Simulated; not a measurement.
The crystal is InS/InS (GaSe type multilayer).

The cell holds 8 atoms: 4 In and 4 S. Its edges and angles: a = 3.879 Å, b = 3.879 Å, c = 49.800 Å, α = 90.0°, β = 90.0°, γ = 120.0°. Regions: layer 1 (InS), 4 atoms (2 In and 2 S); layer 2 (InS), 4 atoms (2 In and 2 S). Vacuum lies along c.

```xyz
8
Lattice="3.8786 0.0000 0.0000 -1.9393 3.3589 0.0000 0.0000 0.0000 49.8000" Properties=species:S:1:pos:R:3
In    0.0000    2.2393   22.2474
In    0.0000    2.2393   19.4494
S     1.9393    1.1196   23.4310
S     1.9393    1.1196   18.2584
In    1.9393    1.1196   30.3506
In    1.9393    1.1196   27.5526
S     0.0000    2.2393   31.5416
S     0.0000    2.2393   26.3690
```

The structure was relaxed with PBE-D3(BJ). At the settings of the band run the largest force is still 0.07 eV/Å. The runs that relaxed it are not among those shown.

Gaps computed with an electronic-structure code without a self-energy: PBE 1.38 eV, PBE+SOC 1.39 eV and HSE06 2.21 eV.

Question: Estimate the G0W0@PBE gap with 6×6×1 mesh, 520 empty bands, screening to 50 eV, PAW set soft_1 files.

About 2.34 eV: on its mesh the run moves the gap from 1.42 eV by +0.96 eV, and the mesh misses the edges by 0.04 eV. Among the scalar-relativistic levels given, HSE06 is nearest (−0.13 eV). Bands and cutoff are finite, so the gap is not at the basis limit. The miss can reach some tenths of an eV and take either sign; the mesh is an error of its own. The mesh in the plane is coarse for a sheet; gap and any exciton binding can still move on denser ones. The many-body steps are scalar-relativistic: spin-orbit coupling is not in them.

Measured cost of this study's runs, whether or not they are used above (InS, 8 atoms, cutoff 420 eV), all on 8 threads of Arm Neoverse V2, shared host:

| run | level | k-mesh | empty bands | screening cutoff | frequencies | wall time |
| --- | --- | --- | --- | --- | --- | --- |
| SCF and bands | PBE | 6×6×1 | – | – | – | 6.4 s |
| G0W0 | PBE | 6×6×1 | 520 | 50 eV | contour deformation | 3.1 min |
| SCF and bands | HSE06 | 3×3×1 | – | – | – | 60 s |
| SCF and bands | PBE, spin-orbit | 6×6×1 | – | – | – | 29 s |

[Paths, hosts, dates, memory and timing lines, banners, echoed tables and standing remarks are left out of the program output.]

[Logs are printed without paths, hosts, clocks, repeated set-up lines and the standing remarks that a program may print on its own settings, such as how far it seeks lower states.]

[Runs of the session that timed out or met a known fault of the program may be left out.]

[Cells called generated may have been cut or substituted from an entry of the Crystallography Open Database or the Materials Project.]

[Hosts, paths, dates, database ids (printed as entryN), source tags and the programs' standing remarks are cut or masked in the printed files.]
